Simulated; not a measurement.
# CdO (model cell, started as layered BN type): phonon inputs changed, part 2 of 2

Which inputs matter for the phonons of CdO (model cell, started as layered BN type), and which break the run?

DFT LDA, scalar-relativistic, plane waves, PAW; PAW set soft_1.

So far, highest frequency on the path or at a solved wavevector (cm⁻¹): step 3 (response at finite wavevector) 465.

The structure was built from a prototype and need not be the compound's stable phase.

### 4. Test: one atom moved

The change under test: one atom moved. Away from rest the second derivatives are not those of a minimum. Against the base run the input also has no q mesh and a cap on SCF iterations.

Contents of input.yaml:

```yaml
crystal:
  lattice:
    - [3.8002637615, 2.9296e-06, 0.0]
    - [-1.9001344179, 3.2911234937, 0.0]
    - [0.0, 0.0, 4.6729525472]
  atoms:
    - { symbol: Cd, position: [0.3543844944, 0.6666666479, 0.25] }
    - { symbol: Cd, position: [0.6666666667, 0.3333333333, 0.75] }
    - { symbol: O, position: [0.6666666667, 0.3333333333, 0.25] }
    - { symbol: O, position: [0.3333333333, 0.6666666667, 0.75] }
kpoints:
  mp_grid: { grid: [12, 12, 12] }
hamiltonian:
  xc: lda
  pseudopotentials: { kind: paw, paw: { folder: soft_1 }, xc_functional: pbe }
scf:
  occupations: { method: methfessel_paxton, width: 0.2 }
  max_iter: 60
output:
  eigenvalues: true
phonons:
  method: dfpt
```

Command:

```sh
dft run input.yaml --threads 4 --pin off --max-ram 10240MiB --backend cpu --events-out ev --progress --plain --runs-dir out
```

Numbers of over 12 decimals in the logs are rounded to 6 here.

What it wrote:

```text
zone centre: on kpoints.mp_grid the ground state, and the responses unless they are solved on pairs of k-points, stand on 518 of the mesh's 1728 k-points, reduced under 2 symmetry operations, with k and −k counted as one. Each operation leaves every solved displacement unchanged or reverses it
Engine: dft, aarch64-unknown-linux-gnu
Pseudopotentials: kind: paw
Pseudopotential: Cd, paw, valence charge 20, recommended cutoff 420 eV (normal), soft_1/Cd.paw
Pseudopotential: O, paw, valence charge 6, recommended cutoff 420 eV (normal), soft_1/O.paw
Functional definition: SPW92
  exchange = slater_x
  correlation = pw_c
Crystal: 4 atoms, lattice volume = 58.445 Å³
Basis set: ecut = 420 eV, 1143 PW (Γ), exchange–correlation on 54×54×64 points (8 copies of the dense FFT grid, shifted against one another)
Bands: 32, of which v1, the nominal top of the filled ones, is band 26 counted from 1 (25 counted from 0)
Symmetry: 2 space group operations
k-points: 518 of 1728 (time reversal used)
Non-local potential: Cd, projectors of the file, l = 0: 3, l = 1: 2, l = 2: 2, l = 3: 1
Non-local potential: O, projectors of the file, l = 0: 2, l = 1: 2, l = 2: 1
PAW form: soft (Blöchl's): semilocal exchange-correlation on the pseudo side does not see the compensation charge
PAW frozen core: Cd, regenerated for the run's functional, and the local potential with it (the file was generated under x = pbe(κ = 0.804, μ = 0.219515), c = pbe(β = 0.066725))
PAW frozen core: O, regenerated for the run's functional, and the local potential with it (the file was generated under x = pbe(κ = 0.804, μ = 0.219515), c = pbe(β = 0.066725))
PAW one-centre angular grid: Cd, 590 points (default); XC on 64 Gauss nodes
PAW one-centre angular grid: O, 110 points (default); XC on 64 Gauss nodes
Initial density: superposition of atomic densities (chi_scale 0.1, normalization cell, long waves kept (reshape's long-wave potential 0.00 eV rms))
Initial wavefunctions: pseudopotential atomic-orbital guess
Functional: x = slater, c = lda
SCF iter   1: F=—  HF=-17346.315713 eV  |F-HF|=—  |Δ(HF+E_count)|=         —  Δρ=8.47e-2  dr2=3.18e0  ethr=3.10e-3  ⟨swp⟩=4.7  Hψ=57947  notcnv=0
preconditioner: auto → Resta (q_TF=auto, 2.676 Å⁻¹)  ε∞=5.1  [insulator: Δε(μ)=0.327 eV  Ē_g=14.430 eV  σ=0.200 eV  W_gap=0.56  n_scr=20 (ndim 8)  ℏωp=29.1 eV  f_vac=0.072  D(μ)=0.33/eV (n_scr^D=0)  ε∞_Penn≈5.1]
SCF iter   2: F=—  HF=-17345.436247 eV  |F-HF|=—  |Δ(HF+E_count)|=   8.79e-1  S|Δr|=    0.00e0  Δρ=2.47e-2  dr2=3.32e-1  ethr=3.10e-3  ⟨swp⟩=2.2  Hψ=31842  notcnv=0  defer=965
SCF iter   3: F=—  HF=-17345.405737 eV  |F-HF|=—  |Δ(HF+E_count)|=   3.05e-2  S|Δr|=    0.00e0  Δρ=1.29e-2  dr2=8.52e-2  ethr=6.39e-4  ⟨swp⟩=1.7  Hψ=21367  notcnv=0  defer=963
SCF iter   4: F=—  HF=-17345.398779 eV  |F-HF|=—  |Δ(HF+E_count)|=   6.96e-3  S|Δr|=    0.00e0  Δρ=5.44e-3  dr2=2.48e-2  ethr=1.64e-4  ⟨swp⟩=2.0  Hψ=27560  notcnv=0  defer=963
SCF iter   5: F=—  HF=-17345.393778 eV  |F-HF|=—  |Δ(HF+E_count)|=   5.00e-3  S|Δr|=    0.00e0  Δρ=1.23e-3  dr2=1.54e-3  ethr=4.77e-5  ⟨swp⟩=2.0  Hψ=22802  notcnv=0  defer=963
SCF iter   6: F=—  HF=-17345.393938 eV  |F-HF|=—  |Δ(HF+E_count)|=   1.59e-4  S|Δr|=    0.00e0  Δρ=1.18e-3  dr2=7.66e-4  ethr=2.97e-6  ⟨swp⟩=2.0  Hψ=20089  notcnv=0  defer=963
SCF iter   7: F=—  HF=-17345.393827 eV  |F-HF|=—  |Δ(HF+E_count)|=   1.11e-4  S|Δr|=    0.00e0  Δρ=2.47e-4  dr2=3.17e-5  ethr=1.47e-6  ⟨swp⟩=2.0  Hψ=20392  notcnv=0  defer=963
SCF iter   8: F=—  HF=-17345.393843 eV  |F-HF|=—  |Δ(HF+E_count)|=   1.62e-5  S|Δr|=    0.00e0  Δρ=4.93e-5  dr2=1.40e-6  ethr=6.10e-8  ⟨swp⟩=2.0  Hψ=24677  notcnv=0  defer=963
SCF iter   9: F=—  HF=-17345.393842 eV  |F-HF|=—  |Δ(HF+E_count)|=   1.26e-6  S|Δr|=    0.00e0  Δρ=9.53e-6  dr2=4.89e-8  ethr=2.69e-9  ⟨swp⟩=2.5  Hψ=22627  notcnv=0  defer=963
SCF iter  10: F=—  HF=-17345.393842 eV  |F-HF|=—  |Δ(HF+E_count)|=   1.37e-8  S|Δr|=    0.00e0  Δρ=1.61e-6  dr2=1.15e-9  ethr=9.40e-11  ⟨swp⟩=2.1  Hψ=23056  notcnv=0  defer=963
SCF iter  11: F=—  HF=-17345.393842 eV  |F-HF|=—  |Δ(HF+E_count)|=  2.51e-10  S|Δr|=    0.00e0  Δρ=9.36e-7  dr2=3.42e-10  ethr=2.20e-12  ⟨swp⟩=2.0  Hψ=29078  notcnv=0  defer=963
SCF iter  12: F=—  HF=-17345.393842 eV  |F-HF|=—  |Δ(HF+E_count)|=  8.73e-11  S|Δr|=    0.00e0  Δρ=2.71e-7  dr2=3.99e-11  ethr=1.00e-12  ⟨swp⟩=2.0  Hψ=27994  notcnv=0  defer=963
SCF iter  13: F=-17345.393842 eV  HF=-17345.393842 eV  |F-HF|=0.00e0  |Δ(HF+E_count)|=  1.46e-11  S|Δr|=    0.00e0  Δρ=9.68e-8  dr2=3.63e-12  ethr=1.00e-12  ⟨swp⟩=10.0  Hψ=79783  notcnv=0
SCF 1 converged in 13 iterations: F = -17345.393842 eV  dr2 = 3.63e-12
[...]
DFPT response loops at Γ: preconditioner auto → Kerker (q_TF=auto, 2.676 Å⁻¹) (partly filled bands, converged f_vac=0.123); β = 1.00, the filter's whole step (`scf.mixing.beta` (0.50) is not read by the response loops under this deck's `scf.mixing.preconditioner`; to damp them name `kerker` or `kerker_dos`, under which they read `scf.mixing.beta`, and type it under 1.00, their step now; both keys bind the ground state too); Broyden in place of MSR1
```

It took 4.7 min on 4 threads of Arm Neoverse V1, shared host; peak memory 2.4 GiB.

The run was cut off at the time limit after its SCF cycle had converged; no result of it is taken.

The program's message: “Warning:”

The fault put into the input: an atom off its rest position.

### 5. Test: Gaussian smearing 0.01 eV

The change under test: Gaussian smearing 0.01 eV. Smearing changes how the states near the Fermi level or the gap screen a displacement.

input.yaml, as its differences from that of step 4:

```diff
@@ -6,3 +6,3 @@
   atoms:
-    - { symbol: Cd, position: [0.3543844944, 0.6666666479, 0.25] }
+    - { symbol: Cd, position: [0.3333333333, 0.6666666667, 0.25] }
     - { symbol: Cd, position: [0.6666666667, 0.3333333333, 0.75] }
@@ -16,4 +16,3 @@
 scf:
-  occupations: { method: methfessel_paxton, width: 0.2 }
-  max_iter: 60
+  occupations: { method: gaussian, width: 0.01 }
 output:
@@ -22 +21,9 @@
   method: dfpt
+  qmesh: [2, 2, 2]
+  temperatures: { t_max: 1000, t_step: 50 }
+  qpath:
+    path:
+      - [[0.0, 0.0, 0.0], [0.5, 0.0, 0.0], [0.33333333, 0.33333333, 0.0], [0.0, 0.0, 0.0], [0.0, 0.0, 0.5], [0.5, 0.0, 0.5], [0.33333333, 0.33333333, 0.5], [0.0, 0.0, 0.5]]
+      - [[0.5, 0.0, 0.5], [0.5, 0.0, 0.0]]
+      - [[0.33333333, 0.33333333, 0.5], [0.33333333, 0.33333333, 0.0]]
+    npoints: 10
```

What it wrote:

```text
Warning: phonons: the dynamical matrix that this run interpolates holds no multipole term above the dipole-dipole one, and a site of this crystal is no centre of inversion, so its interpolated transverse optical and acoustic branches and sound speeds can stay off near Gamma, and the density of states and the thermodynamics with them. What a run solves at a wave vector of phonons.qpoints, Gamma apart, where the deck admits one, is free of this, and under fd what a larger phonons.supercell samples
Engine: dft, aarch64-unknown-linux-gnu
Pseudopotentials: kind: paw
Pseudopotential: Cd, paw, valence charge 20, recommended cutoff 420 eV (normal), soft_1/Cd.paw
Pseudopotential: O, paw, valence charge 6, recommended cutoff 420 eV (normal), soft_1/O.paw
Functional definition: SPW92
  exchange = slater_x
  correlation = pw_c
Crystal: 4 atoms, lattice volume = 58.445 Å³
Basis set: ecut = 420 eV, 1143 PW (Γ), exchange–correlation on 54×54×64 points (8 copies of the dense FFT grid, shifted against one another)
Bands: 32, of which v1, the nominal top of the filled ones, is band 26 counted from 1 (25 counted from 0)
Symmetry: 24 space group operations
k-points: 133 of 1728
Non-local potential: Cd, projectors of the file, l = 0: 3, l = 1: 2, l = 2: 2, l = 3: 1
Non-local potential: O, projectors of the file, l = 0: 2, l = 1: 2, l = 2: 1
PAW form: soft (Blöchl's): semilocal exchange-correlation on the pseudo side does not see the compensation charge
PAW frozen core: Cd, regenerated for the run's functional, and the local potential with it (the file was generated under x = pbe(κ = 0.804, μ = 0.219515), c = pbe(β = 0.066725))
PAW frozen core: O, regenerated for the run's functional, and the local potential with it (the file was generated under x = pbe(κ = 0.804, μ = 0.219515), c = pbe(β = 0.066725))
PAW one-centre angular grid: Cd, 590 points (default); XC on 64 Gauss nodes
PAW one-centre angular grid: O, 110 points (default); XC on 64 Gauss nodes
Initial density: superposition of atomic densities (chi_scale 0.1, normalization cell, long waves kept (reshape's long-wave potential 0.00 eV rms))
Initial wavefunctions: pseudopotential atomic-orbital guess
Functional: x = slater, c = lda
SCF iter   1: F=—  HF=-17346.347755 eV  |F-HF|=—  |Δ(HF+E_count)|=         —  Δρ=8.49e-2  dr2=3.20e0  ethr=3.10e-3  ⟨swp⟩=5.2  Hψ=15652  notcnv=0
preconditioner: auto → Resta (q_TF=auto, 2.676 Å⁻¹)  ε∞=5.1  [insulator: Δε(μ)=0.044 eV  Ē_g=14.429 eV  σ=0.010 eV  W_gap=0.75  n_scr=20 (ndim 8)  ℏωp=29.1 eV  f_vac=0.073  D(μ)=0.21/eV (n_scr^D=0)  ε∞_Penn≈5.1]
SCF iter   2: F=—  HF=-17345.464277 eV  |F-HF|=—  |Δ(HF+E_count)|=   8.83e-1  Δρ=2.48e-2  dr2=3.33e-1  ethr=3.10e-3  ⟨swp⟩=2.3  Hψ=8229  notcnv=0  defer=243
SCF iter   3: F=—  HF=-17345.433352 eV  |F-HF|=—  |Δ(HF+E_count)|=   3.09e-2  Δρ=1.29e-2  dr2=8.58e-2  ethr=6.41e-4  ⟨swp⟩=2.0  Hψ=5864  notcnv=0  defer=244
SCF iter   4: F=—  HF=-17345.426088 eV  |F-HF|=—  |Δ(HF+E_count)|=   7.26e-3  Δρ=5.38e-3  dr2=2.44e-2  ethr=1.65e-4  ⟨swp⟩=3.0  Hψ=7710  notcnv=0  defer=244
SCF iter   5: F=—  HF=-17345.421127 eV  |F-HF|=—  |Δ(HF+E_count)|=   4.96e-3  Δρ=1.19e-3  dr2=1.45e-3  ethr=4.69e-5  ⟨swp⟩=2.0  Hψ=6684  notcnv=0  defer=244
SCF iter   6: F=—  HF=-17345.421199 eV  |F-HF|=—  |Δ(HF+E_count)|=   7.21e-5  Δρ=2.99e-4  dr2=8.10e-5  ethr=2.79e-6  ⟨swp⟩=2.0  Hψ=4648  notcnv=0  defer=244
SCF iter   7: F=—  HF=-17345.421210 eV  |F-HF|=—  |Δ(HF+E_count)|=   1.11e-5  Δρ=6.01e-5  dr2=1.78e-6  ethr=1.56e-7  ⟨swp⟩=2.1  Hψ=6007  notcnv=0  defer=244
SCF iter   8: F=—  HF=-17345.421209 eV  |F-HF|=—  |Δ(HF+E_count)|=   8.94e-7  Δρ=7.20e-6  dr2=2.59e-8  ethr=3.42e-9  ⟨swp⟩=2.0  Hψ=6413  notcnv=0  defer=244
SCF iter   9: F=—  HF=-17345.421210 eV  |F-HF|=—  |Δ(HF+E_count)|=   1.11e-8  Δρ=1.26e-6  dr2=7.50e-10  ethr=4.98e-11  ⟨swp⟩=2.5  Hψ=6187  notcnv=0  defer=244
SCF iter  10: F=—  HF=-17345.421210 eV  |F-HF|=—  |Δ(HF+E_count)|=  3.64e-10  Δρ=3.48e-7  dr2=5.15e-11  ethr=1.44e-12  ⟨swp⟩=2.1  Hψ=6912  notcnv=0  defer=244
SCF iter  11: F=-17345.421210 eV  HF=-17345.421210 eV  |F-HF|=1.09e-11  |Δ(HF+E_count)|=  1.82e-11  Δρ=1.44e-7  dr2=8.87e-12  ethr=1.00e-12  ⟨swp⟩=10.0  Hψ=20811  notcnv=0
SCF 1 converged in 11 iterations: F = -17345.421210 eV  dr2 = 8.87e-12
[...]
eigensolver tolerance schedule: the retry pair's looser diagonalisation over-reported the residual by 1276230.20 of it (diagonalisation noise at an unbounded share of the residual, at the tolerance the schedule requests for it); recorded, not acted on — ethr = c·dr2/N_el stays at c = 1.0e-1
[...]
SCF 2 converged in 3 iterations: F = -17345.421210 eV  dr2 = 9.41e-12
phonons: the bands overlap, so this run is a metal and interpolates without the dipole-dipole term. If the crystal is really an insulator or semiconductor, its LO-TO splitting is missing
NSCF: frozen V_eff on 133 k-points
NSCF: frozen V_eff on 518 k-points
DFPT response loops at q = (0, 0, 0) (fractional): preconditioner auto → Kerker (q_TF=auto, 2.676 Å⁻¹) (partly filled bands, converged f_vac=0.122); β = 1.00, the filter's whole step (`scf.mixing.beta` (0.50) is not read by the response loops under this deck's `scf.mixing.preconditioner`; to damp them name `kerker` or `kerker_dos`, under which they read `scf.mixing.beta`, and type it under 1.00, their step now; both keys bind the ground state too); Broyden in place of MSR1
NSCF: frozen V_eff on 1036 k-points
DFPT response loops at q = (0, 0, -0.5) (fractional): mixed as the last ones told, above
NSCF: frozen V_eff on 1036 k-points
DFPT response loops at q = (0, -0.5, 0) (fractional): mixed as the last ones told, above
```

Wall time 4.9 min (4 threads); peak memory 2.3 GiB.

The run was cut off at the time limit after its SCF cycle had converged; no result of it is taken.

The program's message: “Warning:”

### 6. Test: coarser exchange-correlation grid

The change under test: coarser exchange-correlation grid. A coarse grid for exchange and correlation breaks translation symmetry slightly, which shows in the acoustic modes.

input.yaml, as its differences from that of step 5:

```diff
@@ -16,3 +16,3 @@
 scf:
-  occupations: { method: gaussian, width: 0.01 }
+  occupations: { method: methfessel_paxton, width: 0.2 }
 output:
@@ -29 +29,3 @@
     npoints: 10
+basis:
+  xc_grid: 1
```

What it wrote:

```text
Warning: phonons: the dynamical matrix that this run interpolates holds no multipole term above the dipole-dipole one, and a site of this crystal is no centre of inversion, so its interpolated transverse optical and acoustic branches and sound speeds can stay off near Gamma, and the density of states and the thermodynamics with them. What a run solves at a wave vector of phonons.qpoints, Gamma apart, where the deck admits one, is free of this, and under fd what a larger phonons.supercell samples
Engine: dft, aarch64-unknown-linux-gnu
Pseudopotentials: kind: paw
Pseudopotential: Cd, paw, valence charge 20, recommended cutoff 420 eV (normal), soft_1/Cd.paw
Pseudopotential: O, paw, valence charge 6, recommended cutoff 420 eV (normal), soft_1/O.paw
Functional definition: SPW92
  exchange = slater_x
  correlation = pw_c
Crystal: 4 atoms, lattice volume = 58.445 Å³
Basis set: ecut = 420 eV, 1143 PW (Γ)
Bands: 32, of which v1, the nominal top of the filled ones, is band 26 counted from 1 (25 counted from 0)
Symmetry: 24 space group operations
k-points: 133 of 1728
Non-local potential: Cd, projectors of the file, l = 0: 3, l = 1: 2, l = 2: 2, l = 3: 1
Non-local potential: O, projectors of the file, l = 0: 2, l = 1: 2, l = 2: 1
PAW form: soft (Blöchl's): semilocal exchange-correlation on the pseudo side does not see the compensation charge
PAW frozen core: Cd, regenerated for the run's functional, and the local potential with it (the file was generated under x = pbe(κ = 0.804, μ = 0.219515), c = pbe(β = 0.066725))
PAW frozen core: O, regenerated for the run's functional, and the local potential with it (the file was generated under x = pbe(κ = 0.804, μ = 0.219515), c = pbe(β = 0.066725))
PAW one-centre angular grid: Cd, 590 points (default); XC on 64 Gauss nodes
PAW one-centre angular grid: O, 110 points (default); XC on 64 Gauss nodes
Initial density: superposition of atomic densities (chi_scale 0.1, normalization cell, long waves kept (reshape's long-wave potential 0.00 eV rms))
Initial wavefunctions: pseudopotential atomic-orbital guess
Functional: x = slater, c = lda
SCF iter   1: F=—  HF=-17346.345898 eV  |F-HF|=—  |Δ(HF+E_count)|=         —  Δρ=8.50e-2  dr2=3.20e0  ethr=3.10e-3  ⟨swp⟩=4.8  Hψ=14896  notcnv=0
preconditioner: auto → Resta (q_TF=auto, 2.676 Å⁻¹)  ε∞=5.1  [insulator: Δε(μ)=0.339 eV  Ē_g=14.431 eV  σ=0.200 eV  W_gap=0.56  n_scr=20 (ndim 8)  ℏωp=29.1 eV  f_vac=0.073  D(μ)=0.33/eV (n_scr^D=0)  ε∞_Penn≈5.1]
SCF iter   2: F=—  HF=-17345.462237 eV  |F-HF|=—  |Δ(HF+E_count)|=   8.84e-1  S|Δr|=    0.00e0  Δρ=2.48e-2  dr2=3.34e-1  ethr=3.10e-3  ⟨swp⟩=2.2  Hψ=8210  notcnv=0  defer=241
SCF iter   3: F=—  HF=-17345.431341 eV  |F-HF|=—  |Δ(HF+E_count)|=   3.09e-2  S|Δr|=    0.00e0  Δρ=1.29e-2  dr2=8.56e-2  ethr=6.42e-4  ⟨swp⟩=1.8  Hψ=5496  notcnv=0  defer=242
SCF iter   4: F=—  HF=-17345.424173 eV  |F-HF|=—  |Δ(HF+E_count)|=   7.17e-3  S|Δr|=    0.00e0  Δρ=5.38e-3  dr2=2.44e-2  ethr=1.65e-4  ⟨swp⟩=2.0  Hψ=7182  notcnv=0  defer=242
SCF iter   5: F=—  HF=-17345.419225 eV  |F-HF|=—  |Δ(HF+E_count)|=   4.95e-3  S|Δr|=    0.00e0  Δρ=1.18e-3  dr2=1.46e-3  ethr=4.70e-5  ⟨swp⟩=2.0  Hψ=5872  notcnv=0  defer=242
SCF iter   6: F=—  HF=-17345.419294 eV  |F-HF|=—  |Δ(HF+E_count)|=   6.92e-5  S|Δr|=    0.00e0  Δρ=3.02e-4  dr2=8.31e-5  ethr=2.80e-6  ⟨swp⟩=1.1  Hψ=4107  notcnv=0  defer=242
SCF iter   7: F=—  HF=-17345.419308 eV  |F-HF|=—  |Δ(HF+E_count)|=   1.36e-5  S|Δr|=    0.00e0  Δρ=6.10e-5  dr2=1.81e-6  ethr=1.60e-7  ⟨swp⟩=2.0  Hψ=6133  notcnv=0  defer=242
SCF iter   8: F=—  HF=-17345.419312 eV  |F-HF|=—  |Δ(HF+E_count)|=   3.90e-6  S|Δr|=    0.00e0  Δρ=7.19e-6  dr2=2.74e-8  ethr=3.48e-9  ⟨swp⟩=2.0  Hψ=6429  notcnv=0  defer=242
SCF iter   9: F=—  HF=-17345.419312 eV  |F-HF|=—  |Δ(HF+E_count)|=   9.70e-9  S|Δr|=    0.00e0  Δρ=1.15e-6  dr2=6.71e-10  ethr=5.26e-11  ⟨swp⟩=2.6  Hψ=6427  notcnv=0  defer=242
SCF iter  10: F=—  HF=-17345.419312 eV  |F-HF|=—  |Δ(HF+E_count)|=  3.13e-10  S|Δr|=    0.00e0  Δρ=3.85e-7  dr2=5.50e-11  ethr=1.29e-12  ⟨swp⟩=2.0  Hψ=7456  notcnv=0  defer=242
SCF iter  11: F=—  HF=-17345.419312 eV  |F-HF|=—  |Δ(HF+E_count)|=    0.00e0  S|Δr|=    0.00e0  Δρ=2.25e-7  dr2=2.25e-11  ethr=1.00e-12  ⟨swp⟩=10.1  Hψ=21229  notcnv=0
SCF iter  12: F=-17345.419312 eV  HF=-17345.419312 eV  |F-HF|=1.09e-11  |Δ(HF+E_count)|=  3.64e-12  S|Δr|=    0.00e0  Δρ=4.63e-8  dr2=9.29e-13  ethr=1.00e-12  ⟨swp⟩=5.0  Hψ=14792  notcnv=0
SCF 1 converged in 12 iterations: F = -17345.419312 eV  dr2 = 9.29e-13
[...]
eigensolver tolerance schedule: the retry pair's looser diagonalisation over-reported the residual by 742622.15 of it (diagonalisation noise at an unbounded share of the residual, at the tolerance the schedule requests for it); recorded, not acted on — ethr = c·dr2/N_el stays at c = 1.0e-1
[...]
SCF 2 converged in 4 iterations: F = -17345.419312 eV  dr2 = 2.22e-12
phonons: the bands overlap, so this run is a metal and interpolates without the dipole-dipole term. If the crystal is really an insulator or semiconductor, its LO-TO splitting is missing
NSCF: frozen V_eff on 133 k-points
NSCF: frozen V_eff on 518 k-points
DFPT response loops at q = (0, 0, 0) (fractional): preconditioner auto → Kerker (q_TF=auto, 2.676 Å⁻¹) (partly filled bands, converged f_vac=0.122); β = 1.00, the filter's whole step (`scf.mixing.beta` (0.50) is not read by the response loops under this deck's `scf.mixing.preconditioner`; to damp them name `kerker` or `kerker_dos`, under which they read `scf.mixing.beta`, and type it under 1.00, their step now; both keys bind the ground state too); Broyden in place of MSR1
NSCF: frozen V_eff on 1036 k-points
DFPT response loops at q = (0, 0, -0.5) (fractional): mixed as the last ones told, above
NSCF: frozen V_eff on 1036 k-points
DFPT response loops at q = (0, -0.5, 0) (fractional): mixed as the last ones told, above
```

The job ended after 4.9 min (4 threads; peak memory 2.3 GiB).

The run was cut off at the time limit after its SCF cycle had converged; no result of it is taken.

The program's message: “Warning:”

### 7. Summary of results

```json
{
  "highest optical mode at the zone centre (no LO-TO term), base": "395 cm⁻¹",
  "lowest optical zone-centre mode, base": "93.3 cm⁻¹"
}
```

In words: With one atom moved the run was stopped at its time limit after 281 s, which says nothing on the setting. With Gaussian smearing 0.01 eV the run was stopped at its time limit after 295 s, which says nothing on the setting. With coarser exchange-correlation grid the run was stopped at its time limit after 295 s, which says nothing on the setting. The q mesh stands for a supercell only 7.6 Å across, so branches between the solved wavevectors are rough. With no gap, or one that is small against the smearing, the frequencies hang on the k mesh and the smearing, most of all near Kohn anomalies. A semilocal functional can close a gap that the real compound would have, so the metallic treatment may be an artefact of the level. The PAW files were made for PBE and serve the other functionals too. The starting cell was built on a prototype and not taken from a measurement, so the phase need not exist. These are harmonic frequencies at zero temperature: anharmonic shifts, linewidths and thermal expansion are left out.

[Logs are printed without paths, hosts, clocks, repeated set-up lines and the standing remarks that a program may print on its own settings, such as how far it seeks lower states.]

[Hosts, paths, dates, database ids (printed as entryN), source tags and the programs' standing remarks are cut or masked in the printed files.]
